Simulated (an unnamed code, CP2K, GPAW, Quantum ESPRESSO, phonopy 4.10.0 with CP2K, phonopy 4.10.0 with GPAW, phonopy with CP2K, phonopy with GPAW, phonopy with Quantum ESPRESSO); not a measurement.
# GaH3 (Pm-3m): frozen phonons in the unit cell, part 2 of 2

Is this structure of GaH3 (Pm-3m) stable at the zone centre, and do the programs agree?

Quantum ESPRESSO 7.5; DFT PBE, scalar-relativistic, plane waves, SSSP efficiency pseudopotentials (first level; the others are named where they enter).

So far, highest optical zone-centre mode (no LO-TO term) (cm⁻¹): step 5 (force constants by phonopy, Quantum ESPRESSO PBE (own cell)) 1577.

The structure was built from a prototype and need not be the compound's stable phase.

## (7) Displaced cells, GPAW PBE (own cell)

Level of this step: DFT PBE, scalar-relativistic, plane waves, GPAW PAW setups (GPAW).

Input file forces.py:

```python
import os
import numpy as np
from ase.io import read, write
from gpaw import GPAW, PW, FermiDirac
from glob import glob
from ase.parallel import parprint, world

def calculator(label):
    return GPAW(mode=PW(650), xc='PBE', kpts={'size': (12, 12, 12), 'gamma': True}, occupations=FermiDirac(0.1),
                convergence={'forces': 1e-4, 'density': 1e-7}, maxiter=200, txt=label + '.txt')

forces = []
for name in sorted(glob('POSCAR-*')):
    atoms = read(name, format='vasp')
    atoms.calc = calculator(name.replace('POSCAR', 'disp'))
    forces.append(atoms.get_forces())
    parprint(name, 'energy', round(atoms.get_potential_energy(), 6), 'eV  largest force', round(float(abs(forces[-1]).max()), 5), 'eV/A', flush=True)
if world.rank == 0:
    np.save('forces.npy', np.array(forces))
```

Input file POSCAR:

```
Ga H 
 1.0000000000000000
     3.5433132999999994    0.0000000000000000    0.0000000000000000
     0.0000000000000000    3.5433132999999994    0.0000000000000000
     0.0000000000000000    0.0000000000000000    3.5433132999999994
 Ga  H  
   1   3
Direct
  0.0000000000000000  0.0000000000000000  0.0000000000000000
  0.5000000000000000  0.0000000000000000  0.0000000000000000
  0.0000000000000000  0.5000000000000000  0.0000000000000000
  0.0000000000000000  0.0000000000000000  0.5000000000000000
```

Input file displace.py:

```python
import phonopy
from phonopy.interface.calculator import read_crystal_structure, write_supercells_with_displacements

cell, info = read_crystal_structure('POSCAR', interface_mode='vasp')
ph = phonopy.Phonopy(cell, supercell_matrix=[1, 1, 1], primitive_matrix='P')
ph.generate_displacements(distance=0.01)
write_supercells_with_displacements('vasp', ph.supercell, ph.supercells_with_displacements)
ph.save('phonopy_disp.yaml')
print(len(ph.supercells_with_displacements), 'displaced supercells of', len(ph.supercell), 'atoms')
```

Run with:

```
python displace.py
mpirun -n 4 gpaw python forces.py
```

The log of the run:

```text
POSCAR-001 energy -11.889819 eV  largest force 0.05443 eV/A
POSCAR-002 energy -11.889775 eV  largest force 0.06362 eV/A
```

Numbers from this step:

| Quantity | Value |
| --- | --- |
| net force left over, by displaced cell | 0, 0 eV/Å |

The largest force components lie between 0.054 and 0.064 eV/Å. The forces are taken at 650 eV, well under the cutoff of the relaxation, so they carry a larger basis error.

## (8) Force constants by phonopy, GPAW PBE (own cell)

Input file phonons.py:

```python
import numpy as np
import phonopy

ph = phonopy.load('phonopy_disp.yaml', produce_fc=False, is_nac=False)
f = np.load('forces.npy')
ph.forces = f - f.mean(axis=1, keepdims=True)
ph.produce_force_constants()
ph.symmetrize_force_constants()
ph.run_qpoints([[0, 0, 0]])
print('THz', np.round(ph.qpoints.frequencies[0], 3))
ph.set_irreps([0, 0, 0], degeneracy_tolerance=0.05)
ph.show_irreps()
```

Run with:

```
python phonons.py
```

The log of the run:

```text
THz [ 0.     0.     0.     9.581  9.581  9.581 14.403 14.403 14.403 48.688
 48.688 48.688]

-------------------------------
  Irreducible representations
-------------------------------
q-point: [0. 0. 0.]
Point group: m-3m
Point group at q-point: m-3m

Original rotation matrices:

     1         2         3         4         5         6
 --------  --------  --------  --------  --------  --------
  1  0  0  -1  0  0   0 -1  0   0  1  0  -1  0  0   1  0  0
  0  1  0   0 -1  0   1  0  0  -1  0  0   0 -1  0   0  1  0
  0  0  1   0  0 -1   0  0  1   0  0 -1   0  0  1   0  0 -1

     7         8         9        10        11        12
 --------  --------  --------  --------  --------  --------
  0  1  0   0 -1  0   1  0  0  -1  0  0   0 -1  0   0  1  0
 -1  0  0   1  0  0   0 -1  0   0  1  0  -1  0  0   1  0  0
  0  0  1   0  0 -1   0  0 -1   0  0  1   0  0 -1   0  0  1

    13        14        15        16        17        18
 --------  --------  --------  --------  --------  --------
 -1  0  0   1  0  0   0  1  0   0 -1  0   0  0  1   0  0 -1
  0  1  0   0 -1  0   1  0  0  -1  0  0   1  0  0  -1  0  0
  0  0 -1   0  0  1   0  0 -1   0  0  1   0  1  0   0 -1  0

    19        20        21        22        23        24
 --------  --------  --------  --------  --------  --------
  0  0  1   0  0 -1   0  0  1   0  0 -1   0  0  1   0  0 -1
  0 -1  0   0  1  0  -1  0  0   1  0  0   0  1  0   0 -1  0
  1  0  0  -1  0  0   0 -1  0   0  1  0  -1  0  0   1  0  0

    25        26        27        28        29        30
 --------  --------  --------  --------  --------  --------
  0  0 -1   0  0  1   0  0 -1   0  0  1   0  0 -1   0  0  1
  1  0  0  -1  0  0   0 -1  0   0  1  0  -1  0  0   1  0  0
  0 -1  0   0  1  0  -1  0  0   1  0  0   0  1  0   0 -1  0

    31        32        33        34        35        36
 --------  --------  --------  --------  --------  --------
  0  0 -1   0  0  1   0  1  0   0 -1  0   1  0  0  -1  0  0
[...]
37        38        39        40        41        42
 --------  --------  --------  --------  --------  --------
[...]
43        44        45        46        47        48
 --------  --------  --------  --------  --------  --------
[...]
Transformation matrix:

 1.000  0.000  0.000
 0.000  1.000  0.000
 0.000  0.000  1.000

Rotation matrices after transformation matrix:

     E         i        C4        S4       C4^2       sgh
 --------  --------  --------  --------  --------  --------
[...]
C4        S4       C4^2       sgh       C2        sgd
 --------  --------  --------  --------  --------  --------
[...]
C4^2       sgh       C2        sgd       C3        S6
 --------  --------  --------  --------  --------  --------
[...]
C2        sgd       C3        S6        C4        S4
 --------  --------  --------  --------  --------  --------
[...]
C3        S6        C2        sgd       C3        S6
 --------  --------  --------  --------  --------  --------
[...]
C4        S4        C3        S6        C4        S4
 --------  --------  --------  --------  --------  --------
[...]
0  1  0   0 -1  0   0  0  1   0  0 -1   0  0  1   0  0 -1
  1  0  0  -1  0  0   1  0  0  -1  0  0   0 -1  0   0  1  0

    C3        S6        C2        sgd       C3        S6
 --------  --------  --------  --------  --------  --------
  0 -1  0   0  1  0  -1  0  0   1  0  0   0 -1  0   0  1  0
  0  0  1   0  0 -1   0  0  1   0  0 -1   0  0 -1   0  0  1
 -1  0  0   1  0  0   0  1  0   0 -1  0   1  0  0  -1  0  0

    C2        sgd       C3        S6        C4        S4
 --------  --------  --------  --------  --------  --------
 -1  0  0   1  0  0   0  1  0   0 -1  0   1  0  0  -1  0  0
  0  0 -1   0  0  1   0  0 -1   0  0  1   0  0 -1   0  0  1
  0 -1  0   0  1  0  -1  0  0   1  0  0   0  1  0   0 -1  0

Character table:

  1 (  -0.000): T1u
    ( 3,   0.0) ( 3, 180.0) ( 1,   0.0) ( 1, 180.0) ( 1, 180.0) ( 1,   0.0)
    ( 1,   0.0) ( 1, 180.0) ( 1, 180.0) ( 1,   0.0) ( 1, 180.0) ( 1,   0.0)
    ( 1, 180.0) ( 1,   0.0) ( 1, 180.0) ( 1,   0.0) ( 0,   0.0) ( 0,   0.0)
    ( 1, 180.0) ( 1,   0.0) ( 0,   0.0) ( 0,   0.0) ( 1,   0.0) ( 1, 180.0)
    ( 0,   0.0) ( 0,   0.0) ( 1, 180.0) ( 1,   0.0) ( 0,   0.0) ( 0,   0.0)
    ( 1,   0.0) ( 1, 180.0) ( 0,   0.0) ( 0,   0.0) ( 1,   0.0) ( 1, 180.0)
    ( 0,   0.0) ( 0,   0.0) ( 1, 180.0) ( 1,   0.0) ( 0,   0.0) ( 0,   0.0)
    ( 1, 180.0) ( 1,   0.0) ( 0,   0.0) ( 0,   0.0) ( 1,   0.0) ( 1, 180.0)

  4 (   9.581): T1u
    ( 3,   0.0) ( 3, 180.0) ( 1,   0.0) ( 1, 180.0) ( 1, 180.0) ( 1,   0.0)
    ( 1,   0.0) ( 1, 180.0) ( 1, 180.0) ( 1,   0.0) ( 1, 180.0) ( 1,   0.0)
    ( 1, 180.0) ( 1,   0.0) ( 1, 180.0) ( 1,   0.0) ( 0,   0.0) ( 0,   0.0)
    ( 1, 180.0) ( 1,   0.0) ( 0,   0.0) ( 0,   0.0) ( 1,   0.0) ( 1, 180.0)
    ( 0,   0.0) ( 0,   0.0) ( 1, 180.0) ( 1,   0.0) ( 0,   0.0) ( 0,   0.0)
    ( 1,   0.0) ( 1, 180.0) ( 0,   0.0) ( 0,   0.0) ( 1,   0.0) ( 1, 180.0)
    ( 0,   0.0) ( 0,   0.0) ( 1, 180.0) ( 1,   0.0) ( 0,   0.0) ( 0,   0.0)
    ( 1, 180.0) ( 1,   0.0) ( 0,   0.0) ( 0,   0.0) ( 1,   0.0) ( 1, 180.0)

  7 (  14.403): T2u
[...]
10 (  48.688): T1u
    ( 3,   0.0) ( 3, 180.0) ( 1,   0.0) ( 1, 180.0) ( 1, 180.0) ( 1,   0.0)
    ( 1,   0.0) ( 1, 180.0) ( 1, 180.0) ( 1,   0.0) ( 1, 180.0) ( 1,   0.0)
    ( 1, 180.0) ( 1,   0.0) ( 1, 180.0) ( 1,   0.0) ( 0,   0.0) ( 0,   0.0)
    ( 1, 180.0) ( 1,   0.0) ( 0,   0.0) ( 0,   0.0) ( 1,   0.0) ( 1, 180.0)
    ( 0,   0.0) ( 0,   0.0) ( 1, 180.0) ( 1,   0.0) ( 0,   0.0) ( 0,   0.0)
    ( 1,   0.0) ( 1, 180.0) ( 0,   0.0) ( 0,   0.0) ( 1,   0.0) ( 1, 180.0)
    ( 0,   0.0) ( 0,   0.0) ( 1, 180.0) ( 1,   0.0) ( 0,   0.0) ( 0,   0.0)
    ( 1, 180.0) ( 1,   0.0) ( 0,   0.0) ( 0,   0.0) ( 1,   0.0) ( 1, 180.0)
```

Numbers from this step:

* highest optical zone-centre mode (no LO-TO term): 1624 cm⁻¹
* lowest optical zone-centre mode: 319.6 cm⁻¹

No LO-TO term; unit eigenvectors of the mass-weighted matrix. Modes at Γ, with each element's share of the kinetic energy:

```tsv
mode	frequency (cm⁻¹)	symmetry	Ga %	H %
1	0.0	T1u	96	4
2	0.0	T1u	96	4
3	0.0	T1u	96	4
4	319.6	T1u	4	96
5	319.6	T1u	4	96
6	319.6	T1u	4	96
7	480.4	T2u	0	100
8	480.4	T2u	0	100
9	480.4	T2u	0	100
10	1624.1	T1u	0	100
11	1624.1	T1u	0	100
12	1624.1	T1u	0	100
```

The highest optical mode goes from 1577 cm⁻¹ in the first level to 1624 cm⁻¹, in a cell 3.9 % larger.

## (9) Side by side: Quantum ESPRESSO PBE SSSP efficiency 60 (own cell) and GPAW PBE 650 (own cell)

Both runs label their modes, so like is set beside like.

Worked out from the results:

| Quantity | Value |
| --- | --- |
| root-mean-square difference | 31.97 cm⁻¹ |
| largest difference | 47.18 cm⁻¹ |

Optical modes, paired by symmetry label. Frequencies side by side, by row:

```tsv
q (reciprocal lattice)	mode	Quantum ESPRESSO PBE SSSP efficiency 60 (own cell) (cm⁻¹)	GPAW PBE 650 (own cell) (cm⁻¹)
0 0 0	4	331.2	319.6
0 0 0	5	331.2	319.6
0 0 0	6	331.2	319.6
0 0 0	7	507	480.4
0 0 0	8	507	480.4
0 0 0	9	507	480.4
0 0 0	10	1577	1624
0 0 0	11	1577	1624
0 0 0	12	1577	1624
```

The largest difference on the solved modes is 47.2 cm⁻¹, 3.0 % of the first level's highest frequency, on a mode that goes from 1577 to 1624 cm⁻¹.

## (10) The level's own cell, CP2K PBE DZVP-MOLOPT-SR-GTH

A level has its own equilibrium cell, which is sought here; levels that aren't relaxed below take the first one's cell. Gaussian orbitals (DZVP-MOLOPT-SR-GTH) carry the states and a plane-wave grid the density; both limit the forces.

This step: DFT PBE, Gaussian and plane waves, DZVP-MOLOPT-SR-GTH basis, GTH pseudopotentials (CP2K 2026.2).

Input file relax.py:

```python
import os
import numpy as np
from ase.io import read, write
from ase.units import Rydberg
from ase.calculators.cp2k import CP2K
from ase.constraints import FixSymmetry
from ase.optimize import BFGS
from ase.filters import FrechetCellFilter

INP = '''&FORCE_EVAL
 &DFT
  &XC
   &XC_FUNCTIONAL PBE
   &END
  &END
  &MGRID
   REL_CUTOFF 60
  &END
  &QS
   EPS_DEFAULT 1E-12
  &END
  &KPOINTS
   SCHEME MONKHORST-PACK 12 12 12
   GAMMA_CENTERED T
  &END
  &SCF
   EPS_SCF 2E-8
   SCF_GUESS ATOMIC
   ADDED_MOS 8
   &DIAGONALIZATION
   &END
   &MIXING
    METHOD BROYDEN_MIXING
    ALPHA 0.2
    NBUFFER 10
   &END
   &SMEAR
    METHOD FERMI_DIRAC
    ELECTRONIC_TEMPERATURE 1160
   &END
  &END
 &END
&END'''

def calculator(label):
    return CP2K(command='mpirun -n 4 cp2k.psmp -s', label=label, xc=None, basis_set='DZVP-MOLOPT-SR-GTH', basis_set_file='BASIS_MOLOPT',
                potential_file='GTH_POTENTIALS', pseudo_potential='GTH-PBE', cutoff=1200 * Rydberg, max_scf=200,
                stress_tensor=True, print_level='MEDIUM', inp=INP)

atoms = read('POSCAR')
atoms.set_constraint(FixSymmetry(atoms, symprec=1e-3))
atoms.calc = calculator('relax')
opt = BFGS(FrechetCellFilter(atoms), trajectory='relax.traj')
if not opt.run(fmax=0.002, steps=80):
    raise RuntimeError('relaxation not converged')
print('cell', atoms.cell.cellpar().round(4), 'volume per atom', round(atoms.get_volume() / len(atoms), 4))
```

Input file POSCAR:

```
Ga H 
 1.0000000000000000
     3.4981420999999995    0.0000000000000000    0.0000000000000000
     0.0000000000000000    3.4981420999999995    0.0000000000000000
     0.0000000000000000    0.0000000000000000    3.4981420999999995
 Ga  H  
   1   3
Direct
  0.0000000000000000  0.0000000000000000  0.0000000000000000
  0.5000000000000000  0.0000000000000000  0.0000000000000000
  0.0000000000000000  0.5000000000000000  0.0000000000000000
  0.0000000000000000  0.0000000000000000  0.5000000000000000
```

Run with:

```
python relax.py
```

The log of the run:

```text
[clock times left out]
Step          Energy          fmax
BFGS:    0    -2076.103048        0.005308
BFGS:    1    -2076.103049        0.005087
BFGS:    2    -2076.103062        0.000006
cell [ 3.4965  3.4965  3.4965 90.     90.     90.    ] volume per atom 10.6871
```

No atom moved by 0.005 Å in the relaxation.

Numbers from this step:

| Quantity | Value |
| --- | --- |
| volume per atom | 10.69 Å³ |

Its volume is 0.1 % below that of the first level.

## (11) Forces on displaced atoms, CP2K PBE DZVP-MOLOPT-SR-GTH (own cell)

Input file forces.py:

```python
import os
import numpy as np
from ase.io import read, write
from ase.units import Rydberg
from ase.calculators.cp2k import CP2K
from glob import glob

INP = '''&FORCE_EVAL
 &DFT
  &XC
   &XC_FUNCTIONAL PBE
   &END
  &END
  &MGRID
   REL_CUTOFF 60
  &END
  &QS
   EPS_DEFAULT 1E-12
  &END
  &KPOINTS
   SCHEME MONKHORST-PACK 12 12 12
   GAMMA_CENTERED T
  &END
  &SCF
   EPS_SCF 2E-8
   SCF_GUESS ATOMIC
   ADDED_MOS 8
   &DIAGONALIZATION
   &END
   &MIXING
    METHOD BROYDEN_MIXING
    ALPHA 0.2
    NBUFFER 10
   &END
   &SMEAR
    METHOD FERMI_DIRAC
    ELECTRONIC_TEMPERATURE 1160
   &END
  &END
 &END
&END'''

def calculator(label):
    return CP2K(command='mpirun -n 4 cp2k.psmp -s', label=label, xc=None, basis_set='DZVP-MOLOPT-SR-GTH', basis_set_file='BASIS_MOLOPT',
                potential_file='GTH_POTENTIALS', pseudo_potential='GTH-PBE', cutoff=1200 * Rydberg, max_scf=200,
                stress_tensor=False, print_level='MEDIUM', inp=INP)

forces = []
for name in sorted(glob('POSCAR-*')):
    atoms = read(name, format='vasp')
    atoms.calc = calculator(name.replace('POSCAR', 'disp'))
    forces.append(atoms.get_forces())
    print(name, 'energy', round(atoms.get_potential_energy(), 6), 'eV  largest force', round(float(abs(forces[-1]).max()), 5), 'eV/A', flush=True)
    atoms.calc.close()
np.save('forces.npy', np.array(forces))
```

Input file POSCAR:

```
Ga H 
 1.0000000000000000
     3.4965478000000001    0.0000000000000000    0.0000000000000000
     0.0000000000000000    3.4965478000000001    0.0000000000000000
     0.0000000000000000    0.0000000000000000    3.4965478000000001
 Ga  H  
   1   3
Direct
  0.0000000000000000  0.0000000000000000  0.0000000000000000
  0.5000000000000000  0.0000000000000000  0.0000000000000000
  0.0000000000000000  0.5000000000000000  0.0000000000000000
  0.0000000000000000  0.0000000000000000  0.5000000000000000
```

displace.py is that of step 7.

Run with:

```
python displace.py
python forces.py
```

The log of the run:

```text
POSCAR-001 energy -2076.102921 eV  largest force 0.04903 eV/A
POSCAR-002 energy -2076.102821 eV  largest force 0.06025 eV/A
```

Hardware: 4 MPI ranks.

Numbers from this step:

| Quantity | Value |
| --- | --- |
| net force left over, by displaced cell | 0.00805, 0 eV/Å |

The largest force components lie between 0.049 and 0.060 eV/Å. The forces don't sum to zero: up to 0.0080 eV/Å is left over, a ripple of the grid that the frequencies inherit.

## (12) From forces to phonons, CP2K PBE DZVP-MOLOPT-SR-GTH (own cell)

phonons.py is that of step 8.

Run with:

```
python phonons.py
```

The log of the run:

```text
THz [-0.    -0.     0.     8.73   8.73   8.73  15.643 15.643 15.643 47.626
 47.626 47.626]

-------------------------------
  Irreducible representations
-------------------------------
q-point: [0. 0. 0.]
Point group: m-3m
Point group at q-point: m-3m

Original rotation matrices:

     1         2         3         4         5         6
 --------  --------  --------  --------  --------  --------
  1  0  0  -1  0  0   0 -1  0   0  1  0  -1  0  0   1  0  0
  0  1  0   0 -1  0   1  0  0  -1  0  0   0 -1  0   0  1  0
  0  0  1   0  0 -1   0  0  1   0  0 -1   0  0  1   0  0 -1

     7         8         9        10        11        12
 --------  --------  --------  --------  --------  --------
[...]
13        14        15        16        17        18
 --------  --------  --------  --------  --------  --------
[...]
37        38        39        40        41        42
[...]
43        44        45        46        47        48
[...]
Transformation matrix:

 1.000  0.000  0.000
 0.000  1.000  0.000
 0.000  0.000  1.000
[...]
C4^2       sgh       C2        sgd       C3        S6
[...]
C2        sgd       C3        S6        C4        S4
[...]
C3        S6        C2        sgd       C3        S6
[...]
C4        S4        C3        S6        C4        S4
[...]
C3        S6        C2        sgd       C3        S6
 --------  --------  --------  --------  --------  --------
[...]
C2        sgd       C3        S6        C4        S4
 --------  --------  --------  --------  --------  --------
[...]
0  0 -1   0  0  1   0  0 -1   0  0  1   0  0 -1   0  0  1
  0 -1  0   0  1  0  -1  0  0   1  0  0   0  1  0   0 -1  0

Character table:

  1 (  -0.000): T1u
    ( 3,   0.0) ( 3, 180.0) ( 1,   0.0) ( 1, 180.0) ( 1, 180.0) ( 1,   0.0)
    ( 1,   0.0) ( 1, 180.0) ( 1, 180.0) ( 1,   0.0) ( 1, 180.0) ( 1,   0.0)
    ( 1, 180.0) ( 1,   0.0) ( 1, 180.0) ( 1,   0.0) ( 0,   0.0) ( 0,   0.0)
[...]
4 (   8.730): T1u
[...]
7 (  15.643): T2u
[...]
10 (  47.626): T1u
[...]
( 0,   0.0) ( 0,   0.0) ( 1, 180.0) ( 1,   0.0) ( 0,   0.0) ( 0,   0.0)
    ( 1, 180.0) ( 1,   0.0) ( 0,   0.0) ( 0,   0.0) ( 1,   0.0) ( 1, 180.0)
```

Worked out from the results:

| Property | Result |
| --- | --- |
| highest optical zone-centre mode (no LO-TO term) | 1589 cm⁻¹ |
| lowest optical zone-centre mode | 291.2 cm⁻¹ |

No LO-TO term; unit eigenvectors of the mass-weighted matrix. Modes at Γ, with each element's share of the kinetic energy:

```tsv
mode	frequency (cm⁻¹)	symmetry	Ga %	H %
1	0.0	T1u	96	4
2	0.0	T1u	96	4
3	0.0	T1u	96	4
4	291.2	T1u	4	96
5	291.2	T1u	4	96
6	291.2	T1u	4	96
7	521.8	T2u	0	100
8	521.8	T2u	0	100
9	521.8	T2u	0	100
10	1588.6	T1u	0	100
11	1588.6	T1u	0	100
12	1588.6	T1u	0	100
```

The highest optical mode goes from 1577 cm⁻¹ in the first level to 1589 cm⁻¹, in a cell 0.1 % smaller, which alone would push it that way.

## (13) The two compared: Quantum ESPRESSO PBE SSSP efficiency 60 (own cell) and CP2K PBE DZVP-MOLOPT-SR-GTH 1200 (own cell)

Worked out from the results:

```yaml
root_mean_square_difference: 25.56 cm⁻¹
largest_difference: 40.03 cm⁻¹
```

Optical modes, paired by symmetry label. Frequencies side by side, by row:

```tsv
q (reciprocal lattice)	mode	Quantum ESPRESSO PBE SSSP efficiency 60 (own cell) (cm⁻¹)	CP2K PBE DZVP-MOLOPT-SR-GTH 1200 (own cell) (cm⁻¹)
0 0 0	4	331.2	291.2
0 0 0	5	331.2	291.2
0 0 0	6	331.2	291.2
0 0 0	7	507	521.8
0 0 0	8	507	521.8
0 0 0	9	507	521.8
0 0 0	10	1577	1589
0 0 0	11	1577	1589
0 0 0	12	1577	1589
```

The largest difference on the solved modes is 40.0 cm⁻¹, 2.5 % of the first level's highest frequency, on a mode that goes from 331 to 291 cm⁻¹.

## (14) The ladder

Results are set side by side.

Optical modes at the zone centre, no LO-TO term. Levels:

```tsv
level	volume (Å³/atom)	highest (cm⁻¹)	median (cm⁻¹)	lowest optical (cm⁻¹)	imaginary modes
Quantum ESPRESSO PBE SSSP efficiency 60 (own cell)	10.7	1577	507	331.2	0
GPAW PBE 650 (own cell)	11.12	1624	480.4	319.6	0
CP2K PBE DZVP-MOLOPT-SR-GTH 1200 (own cell)	10.69	1589	521.8	291.2	0
```

The highest mode spans 1576.9 to 1624.1 cm⁻¹ over the rows.

## (15) What came out

* space group after relaxation: Pm-3m
* highest and lowest optical mode, Quantum ESPRESSO PBE SSSP efficiency 60 (own cell): 1577 and 331 cm⁻¹
* highest and lowest optical mode, GPAW PBE 650 (own cell): 1624 and 320 cm⁻¹
* highest and lowest optical mode, CP2K PBE DZVP-MOLOPT-SR-GTH 1200 (own cell): 1589 and 291 cm⁻¹
* highest optical zone-centre mode (no LO-TO term) (first level): 1577 cm⁻¹

With Quantum ESPRESSO PBE the optical modes of GaH3 at the zone centre run from 331 to 1577 cm⁻¹, so it is stable at Γ. Each in its own relaxed cell, CP2K PBE DZVP-MOLOPT-SR-GTH 1200 misses Quantum ESPRESSO PBE SSSP efficiency 60 by 1.6 %, and GPAW PBE 650, the farthest, misses it by 2.0 % of its highest frequency (root mean square). GPAW PBE 650 (own cell) and CP2K PBE DZVP-MOLOPT-SR-GTH 1200 (own cell) stand 2.2 % apart by the same measure. The forces of CP2K PBE DZVP-MOLOPT-SR-GTH (own cell) don't sum to zero, a ripple of the grid, which takes part in the differences above. No row of the table has an imaginary mode at the zone centre; other wavevectors were not solved. These are harmonic frequencies at zero temperature: anharmonic shifts and linewidths and thermal expansion are left out. In a metal the frequencies hang on the k mesh and the smearing, most of all near Kohn anomalies. The structure is a hypothetical one, built on a prototype. The electrons are smeared by 0.0999611 and 0.1 eV in the forces, which acts like an electron temperature; in a metal or semimetal, modes can move by several per cent with it and with the k mesh.

[Host names and launcher messages were left out of these logs when they were recorded.]

[Logs are printed without paths, hosts, clocks, repeated set-up lines and the standing remarks that a program may print on its own settings, such as how far it seeks lower states.]

[Hosts, paths, dates, database ids (printed as entryN), source tags and the programs' standing remarks are cut or masked in the printed files.]
